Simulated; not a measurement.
## Fe(100) / 5 layers LiH / Fe(100): current against voltage

Wanted: I(V), the biased transmission and the potential profile of Fe(100) / 5 layers LiH / Fe(100).

Main program and level: unnamed code; plane-wave DFT, PBE+D3(BJ), PAW files, collinear spin; relaxation of a short slab with its lowest layers held; PAW set soft_1, in the first sound run; inputs show where later runs differ.

Most raw output is cut from this account.

**1. Set-up**

The cell holds 18 atoms: 8 Fe, 5 H and 5 Li. Its edges and angles: a = 2.866 Å, b = 2.866 Å, c = 35.407 Å, α = 90.0°, β = 90.0°, γ = 90.0°. It derives from LiH and Fe. Vacuum lies along c.

**2. Relaxation of a short slab**

The distances at the junction aren't known in advance. A short slab of four layers a side finds them cheaply; its lowest layers are held. D3(BJ) dispersion is added in case the barrier binds weakly; it also acts between the metal's atoms, where it tends to overbind.

r

Contents of input.yaml:

```yaml
crystal:
  lattice:
    - [2.8665, 0.0, 0.0]
    - [0.0, 2.8665, 0.0]
    - [0.0, 0.0, 35.4066948814]
  atoms:
    - { symbol: Fe, position: [0.5, 0.5, 0.1694594771], spin: 3.0 }
    - { symbol: Fe, position: [0.0, 0.0, 0.2099391097], spin: 3.0 }
    - { symbol: Fe, position: [0.5, 0.5, 0.2504187423], spin: 3.0 }
    - { symbol: Fe, position: [0.0, 0.0, 0.2908983749], spin: 3.0 }
    - { symbol: H, position: [0.0, 0.0, 0.3414885504] }
    - { symbol: Li, position: [0.5, 0.5, 0.3414885504] }
    - { symbol: H, position: [0.5, 0.5, 0.3995618406] }
    - { symbol: Li, position: [0.0, 0.0, 0.3995618406] }
    - { symbol: H, position: [0.0, 0.0, 0.4576351307] }
    - { symbol: Li, position: [0.5, 0.5, 0.4576351307] }
    - { symbol: H, position: [0.5, 0.5, 0.5157084209] }
    - { symbol: Li, position: [0.0, 0.0, 0.5157084209] }
    - { symbol: H, position: [0.0, 0.0, 0.573781711] }
    - { symbol: Li, position: [0.5, 0.5, 0.573781711] }
    - { symbol: Fe, position: [0.0, 0.0, 0.6243718866], spin: 3.0 }
    - { symbol: Fe, position: [0.5, 0.5, 0.6648515192], spin: 3.0 }
    - { symbol: Fe, position: [0.0, 0.0, 0.7053311518], spin: 3.0 }
    - { symbol: Fe, position: [0.5, 0.5, 0.7458107844], spin: 3.0 }
magnetization:
  spin_polarized: true
kpoints:
  mp_grid: { grid: [9, 9, 1] }
hamiltonian:
  xc: pbe
  dispersion: d3bj
  pseudopotentials: { kind: paw, paw: { folder: soft_1 } }
scf:
  occupations: { method: fermi_dirac, width: 0.1 }
relax:
  f_tol: 0.03
  max_steps: 80
  constraints: [{ sites: [0, 1] }]
output:
  write_potential: true
  write_density: true
  volumetric_format: npy
```

Run with:

```
$ dft run input.yaml --threads 4 --pin off --max-ram 15360MiB --backend cpu --events-out ev --progress --plain --runs-dir out
```

It took 8.9 min on 4 threads of Intel Xeon Platinum 8375C at 2.90GHz (Ice Lake), shared host; peak memory 1.4 GiB.

The steps of the relaxation (22 of 25):

```csv
step,energy less that of the first step (eV),largest force component (eV/Å)
1,0.0000,4.5664
2,-0.0210,1.2602
3,-0.1361,1.0759
4,-0.2574,0.6986
6,-0.1586,0.2780
7,-0.2846,0.4226
8,-0.2996,0.5524
9,-0.3241,0.4471
10,-0.3458,0.2363
11,-0.3565,0.5186
12,-0.4216,0.6354
14,-0.5520,0.5409
15,-0.5781,0.3395
16,-0.5229,1.4364
17,-0.5748,0.7239
18,-0.5794,2.0063
19,-0.5709,0.5447
20,-0.5854,0.4049
22,-0.5865,0.1380
23,-0.5866,0.0382
24,-0.5866,0.0303
25,-0.5866,0.0204
```

Relaxation steps 5, 6, 16, 17, 19 were tried and not accepted.

The atoms that moved most (Å):

| atom | dx | dy | dz | length |
| --- | --- | --- | --- | --- |
| Fe16 | 0.000 | 0.000 | -1.401 | 1.401 |
| Fe17 | 0.000 | 0.000 | -1.347 | 1.347 |
| Fe18 | 0.000 | 0.000 | -1.341 | 1.341 |
| Fe15 | 0.000 | 0.000 | -1.149 | 1.149 |
| H13 | 0.000 | 0.000 | -0.978 | 0.978 |
| Li14 | 0.000 | 0.000 | -0.951 | 0.951 |
| Li12 | 0.000 | 0.000 | -0.819 | 0.819 |
| H11 | 0.000 | 0.000 | -0.806 | 0.806 |

Numbers from this step:

```
free energy             : -36951.2102 eV
energy at zero smearing : -36951.0655 eV
Fermi energy            : 5.016 eV
magnetization           : 16.12 μB
absolute magnetization  : 17.30 μB
```

The largest force component on a free atom ends at 0.020 eV/Å, under the tolerance of 0.03, after 25 steps.

**3. Current against voltage**

Bulk layers are now laid under and over the relaxed middle, so that the leads repeat exactly. The density is solved on a 7×7 mesh with one point along the slab's normal, since vacuum closes the cell; the transmission takes a finer 18×18 mesh, because tunnelling weighs small parts of the zone. The current is taken at 300 K, and the energy step of 0.036 eV resolves that Fermi function; the density is filled with the wider smearing of 0.1 eV, which the coarser mesh needs. The outer part of each lead acts as a reservoir.

n

This step: plane-wave DFT, PBE, PAW files, collinear spin; density and current solved under bias between two reservoirs (Landauer), middle relaxed in a short slab, bulk layers laid on; PAW set soft_1.

System of this step: Fe(100) / 5 layers LiH / Fe(100). The cell holds 41 atoms: 31 Fe, 5 H and 5 Li. Its edges and angles: a = 2.866 Å, b = 2.866 Å, c = 65.970 Å, α = 90.0°, β = 90.0°, γ = 90.0°. It derives from LiH and Fe. Regions: left lead, 16 atoms (16 Fe); barrier, 10 atoms (5 H and 5 Li); right lead, 15 atoms (15 Fe). Vacuum lies along c.

Contents of input.yaml:

```yaml
crystal:
  lattice:
    - [2.8665, 0.0, 0.0]
    - [0.0, 2.8665, 0.0]
    - [0.0, 0.0, 65.9702915515]
  atoms:
    - { symbol: Fe, position: [0.5, 0.5, 0.1061083684], spin: 3.0 }
    - { symbol: Fe, position: [0.0, 0.0, 0.1278340568], spin: 3.0 }
    - { symbol: Fe, position: [0.5, 0.5, 0.1495597453], spin: 3.0 }
    - { symbol: Fe, position: [0.0, 0.0, 0.1712854337], spin: 3.0 }
    - { symbol: Fe, position: [0.5, 0.5, 0.1930111221], spin: 3.0 }
    - { symbol: Fe, position: [0.0, 0.0, 0.2147368106], spin: 3.0 }
    - { symbol: Fe, position: [0.5, 0.5, 0.236462499], spin: 3.0 }
    - { symbol: Fe, position: [0.0, 0.0, 0.2581881874], spin: 3.0 }
[... 29 atom lines left out ...]
    - { symbol: Fe, position: [0.5, 0.5, 0.8287145663], spin: 3.0 }
    - { symbol: Fe, position: [0.0, 0.0, 0.8504402547], spin: 3.0 }
    - { symbol: Fe, position: [0.5, 0.5, 0.8721659432], spin: 3.0 }
    - { symbol: Fe, position: [0.0, 0.0, 0.8938916316], spin: 3.0 }
magnetization:
  spin_polarized: true
kpoints:
  mp_grid: { grid: [7, 7, 1] }
hamiltonian:
  xc: pbe
  pseudopotentials: { kind: paw, paw: { folder: soft_1 } }
scf:
  occupations: { method: fermi_dirac, width: 0.1 }
  max_iter: 80
output:
  current_voltage:
    leads: [[5, 7], [34, 36]]
    bias: [0.25, 0.5, 1.0]
    kmesh: [18, 18]
    de: 0.036
    electrode_ends: [15, 26]
  write_potential: true
  write_density: true
  volumetric_format: npy
  elf: true
```

The job ended after 52 min (4 threads; peak memory 7.3 GiB; 3.1 h of CPU time).

This step gave:

```
free energy                               : -139998.3075 eV
energy at zero smearing                   : -139997.7744 eV
Fermi energy                              : 11.64 eV
magnetization                             : 67.77 μB
absolute magnetization                    : 71.63 μB
conductance at 0 V                        : 1.77e12 S/m²
conductance at 0 V per cell               : 0.001882 G₀
current at 0.25 V                         : 3.06e-8 A
voltage drop at 0.25 V                    : 0.2498 V
current at 0.5 V                          : 6.71e-8 A
voltage drop at 0.5 V                     : 0.4995 V
current at 1 V                            : 1.54e-7 A
voltage drop at 1 V                       : 0.9988 V
cell area                                 : 8.217 Å²
I/V at the lowest positive bias, per cell : 0.001580 G₀
```

Cell area 8.217 Å². Current through one cell against bias:

```
bias (V)  I (nA)  current ampere up (nA)  current_ampere down (nA)
   0.000       0                       0                         0
   0.250    30.6                    20.4                      10.2
   0.500    67.1                    55.6                      11.5
   1.000     154                     146                      7.71
```

Curves for up to five of the biases; the window between the two Fermi levels is ±V/2. The transmission per spin, zone mean, spin up by energy, zero at the mean Fermi level; read off at these points:

| energy (eV) | 0 V | 0.25 V | 0.5 V | 1 V |
| --- | --- | --- | --- | --- |
| -0.792 | - | - | - | 3.5e-4 |
| -0.684 | - | - | - | 3.5e-4 |
| -0.576 | - | - | - | 4.2e-4 |
| -0.468 | - | - | 7.0e-4 | 6.8e-4 |
| -0.324 | - | 8.8e-4 | 0.00115 | 9.0e-4 |
| -0.216 | 0.00108 | 9.3e-4 | 0.00123 | 0.00123 |
| -0.108 | 0.00142 | 0.00140 | 0.00135 | 0.00216 |
| 0.000 | 0.00215 | 0.00183 | 0.00154 | 0.00581 |
| 0.108 | 0.00307 | 0.00286 | 0.00223 | 0.00386 |
| 0.216 | 0.00446 | 0.00402 | 0.00751 | 0.00411 |
| 0.324 | - | 0.0119 | 0.00831 | 0.00555 |
| 0.468 | - | - | 0.0114 | 0.00955 |
| 0.576 | - | - | - | 0.0153 |
| 0.684 | - | - | - | 0.0229 |
| 0.792 | - | - | - | 0.0306 |

Curves for up to five of the biases; the window between the two Fermi levels is ±V/2. The transmission per spin, zone mean, spin down by energy, zero at the mean Fermi level; read off at these points:

```
energy (eV)      0 V   0.25 V    0.5 V      1 V
     -0.792        -        -        -   1.1e-5
     -0.720        -        -        -   1.8e-5
     -0.648        -        -        -   2.4e-5
     -0.612        -        -        -   2.0e-5
     -0.540        -        -   1.4e-4   3.3e-5
     -0.468        -        -   1.5e-4   6.8e-5
     -0.396        -   1.4e-4   1.5e-4   8.9e-5
     -0.360        -   1.7e-4   1.4e-4   1.6e-4
     -0.288   3.5e-4   1.7e-4   1.3e-4   1.8e-4
     -0.216   8.0e-4   2.3e-4   2.2e-4   2.7e-4
     -0.144   3.6e-4   3.3e-4   4.7e-4   2.3e-4
     -0.108   4.4e-4   4.7e-4   7.4e-4   1.7e-4
     -0.036   8.4e-4  0.00104   4.3e-4   2.7e-4
      0.000  0.00130  0.00159   5.0e-4   3.6e-4
      0.036  0.00200   7.3e-4   6.1e-4   2.6e-4
      0.108  0.00532  0.00127   4.6e-4   1.4e-4
      0.144  0.00866  0.00156   6.6e-4   1.4e-4
      0.216  0.00371  0.00271  0.00120   1.5e-4
      0.288  0.00542  0.00214   8.5e-5   1.3e-4
      0.360        -  0.00286   1.2e-4   1.4e-4
      0.396        -  0.00217   1.0e-4   2.0e-4
      0.468        -        -   1.8e-4   4.0e-4
      0.540        -        -   2.5e-4   8.1e-4
      0.612        -        -        -  0.00168
      0.648        -        -        -  0.00217
      0.720        -        -        -  0.00976
      0.792        -        -        -  0.00552
```

The open channels of the leads at 0 V, zone mean by energy, zero at the Fermi level:

| energy (eV) | channels left up | channels_left down | channels right up | channels_right down |
| --- | --- | --- | --- | --- |
| -0.288 | 2.19 | 1.19 | 2.17 | 1.18 |
| -0.252 | 2.20 | 1.13 | 2.10 | 1.12 |
| -0.216 | 2.17 | 1.10 | 2.17 | 1.10 |
| -0.180 | 2.20 | 1.03 | 2.15 | 1.03 |
| -0.144 | 2.18 | 1.03 | 2.18 | 1.03 |
| -0.108 | 2.10 | 0.994 | 2.10 | 0.994 |
| -0.072 | 2.07 | 0.969 | 2.07 | 0.969 |
| -0.036 | 2.04 | 0.858 | 2.06 | 0.858 |
| 0.000 | 1.93 | 0.883 | 1.88 | 0.883 |
| 0.036 | 1.91 | 0.870 | 1.86 | 0.870 |
| 0.072 | 1.76 | 0.815 | 1.76 | 0.815 |
| 0.108 | 1.54 | 0.796 | 1.54 | 0.796 |
| 0.144 | 1.45 | 0.846 | 1.44 | 0.846 |
| 0.180 | 1.23 | 0.883 | 1.24 | 0.883 |
| 0.216 | 1.21 | 0.907 | 1.21 | 0.907 |
| 0.252 | 1.16 | 0.858 | 1.13 | 0.858 |
| 0.288 | 1.10 | 0.895 | 1.10 | 0.895 |

Table of Hartree potential energy less that at 0 V, planar mean by z:

```
z (Å)  0.25 V (eV)  0.5 V (eV)  1 V (eV)
    0     -0.00297    -0.00605   -0.0133
    2       0.0448      0.0895     0.177
    4       0.0917       0.183     0.365
    6        0.123       0.246     0.490
    8        0.122       0.244     0.486
   10        0.122       0.244     0.486
   12        0.122       0.244     0.486
   14        0.122       0.244     0.486
   16        0.122       0.243     0.485
   18        0.122       0.243     0.484
   20        0.122       0.244     0.485
   22        0.122       0.244     0.486
   24        0.122       0.244     0.486
   26        0.122       0.244     0.486
   28        0.122       0.244     0.487
   30        0.108       0.216     0.433
   32       0.0523       0.107     0.227
   34     -0.00688     -0.0106  -0.00395
   36      -0.0666      -0.131    -0.250
   38       -0.118      -0.236    -0.473
   40       -0.128      -0.256    -0.514
   42       -0.128      -0.257    -0.515
   44       -0.128      -0.256    -0.514
   46       -0.128      -0.256    -0.514
   48       -0.128      -0.256    -0.513
   50       -0.128      -0.256    -0.513
   52       -0.128      -0.256    -0.514
   54       -0.128      -0.256    -0.514
   56       -0.128      -0.256    -0.514
   58       -0.128      -0.256    -0.514
   60       -0.129      -0.258    -0.517
   62      -0.0974      -0.194    -0.389
   64      -0.0500      -0.100    -0.201
```

Spin density in the ca plane at fractional y = 0.000, with atoms of Fe and H and Li within 0.2 Å of it.

Ten even steps from '0' (0.0 e/Å³) to '9' (4.1 e/Å³), each cell a mean:
```
00015720000166200001100000000000000000000000
00001100000011000000000000000000000000000000
00000000000000000000000000000000000000000000
00000000000000000000000000000000000000000000
00000000000000000000000000000000000000000000
00000000000000000000000000000000000000000000
00003410000133100000100000000000000000000000
00028930000299300001200000000000000000000000
```
Columns run along c (16.0 Å, from fractional 0.32 to 0.56 of the cell), rows up along a (2.9 Å). Atoms in or near the plane, at fractional coordinates: Fe at (0.35, 0.00), Fe at (0.39, 0.00), Fe at (0.43, 0.00), H at (0.45, 0.00), Li at (0.48, 0.00), H at (0.51, 0.00), Li at (0.54, 0.00).

ELF in the ca plane at fractional y = 0.000, with atoms of Fe and H and Li within 0.2 Å of it. It is the smooth field of the valence electrons, not physical close to the nuclei.

Ten even steps from '0' (0.31 × 1e-1) to '9' (10.00 × 1e-1), each cell a mean:
```
13663122147631212674179981176039999604830699
12221133123212321232158861000028998400000488
31112333211123332111234420000013564100000134
33223333332233333333321100000000111000000011
32112333321123333222223210000001332000000022
21111233211112331111147740000016887300000367
12542132135421312453169971043039999502410699
14884122148731212784179981298149999606950799
```
Columns run along c (16.0 Å, from fractional 0.33 to 0.57 of the cell), rows up along a (2.9 Å). Atoms in or near the plane, at fractional coordinates: Fe at (0.35, 0.00), Fe at (0.39, 0.00), Fe at (0.43, 0.00), H at (0.45, 0.00), Li at (0.48, 0.00), H at (0.51, 0.00), Li at (0.54, 0.00), H at (0.57, 0.00).

Valence density in the ca plane at fractional y = 0.000, with atoms of Fe and H and Li within 0.2 Å of it. It is the smooth field of the valence electrons, not physical close to the nuclei.

Ten steps, logarithmic in the rise over the least value, from '0' (0 e/Å³) to '9' (27 e/Å³), each cell a mean:
```
11158962111588621148973232101552012320046400
11125531111355311124542111000110001110001000
11111111111111111111211000000000000000000000
11111111111111111111110000000000000000000000
11111111111111111111110000000000000000000000
11123321111233211113321110000000000000000000
11147752111477521136762122100341001210024200
11269973112699721158983233102663013321057510
```
Columns run along c (16.0 Å, from fractional 0.32 to 0.56 of the cell), rows up along a (2.9 Å). Atoms in or near the plane, at fractional coordinates: Fe at (0.35, 0.00), Fe at (0.39, 0.00), Fe at (0.43, 0.00), H at (0.45, 0.00), Li at (0.48, 0.00), H at (0.51, 0.00), Li at (0.54, 0.00).

The biased cycles converged, and the potential of a lead differs from one period to the next by at most 46 meV, within some hundredths of an eV as wanted.

By hand: at 1 V the transmission averages 0.00192 per spin between −V/2 and V/2, so I ≈ G0 T V = 7.748×10⁻⁵ S × 0.00192 × 1 V = 1.5e-7 A, against 1.5e-7 A from the program's sum.

**4. Slope of the curve**

u

This step: plane-wave DFT, PBE, PAW files, collinear spin; density and current solved under bias between two reservoirs (Landauer), differences of the sweep; PAW set soft_1.

dI/dV by differences against bias:

| bias (V) | dI/dV by differences (G0 a cell) |
| --- | --- |
| 0.125 | 0.00158 |
| 0.375 | 0.00188 |
| 0.750 | 0.00224 |

[end of part 1 of 2]

[Logs are printed without paths, hosts, clocks, repeated set-up lines and the standing remarks that a program may print on its own settings, such as how far it seeks lower states.]

[Hosts, paths, dates, database ids (printed as entryN), source tags and the programs' standing remarks are cut or masked in the printed files.]
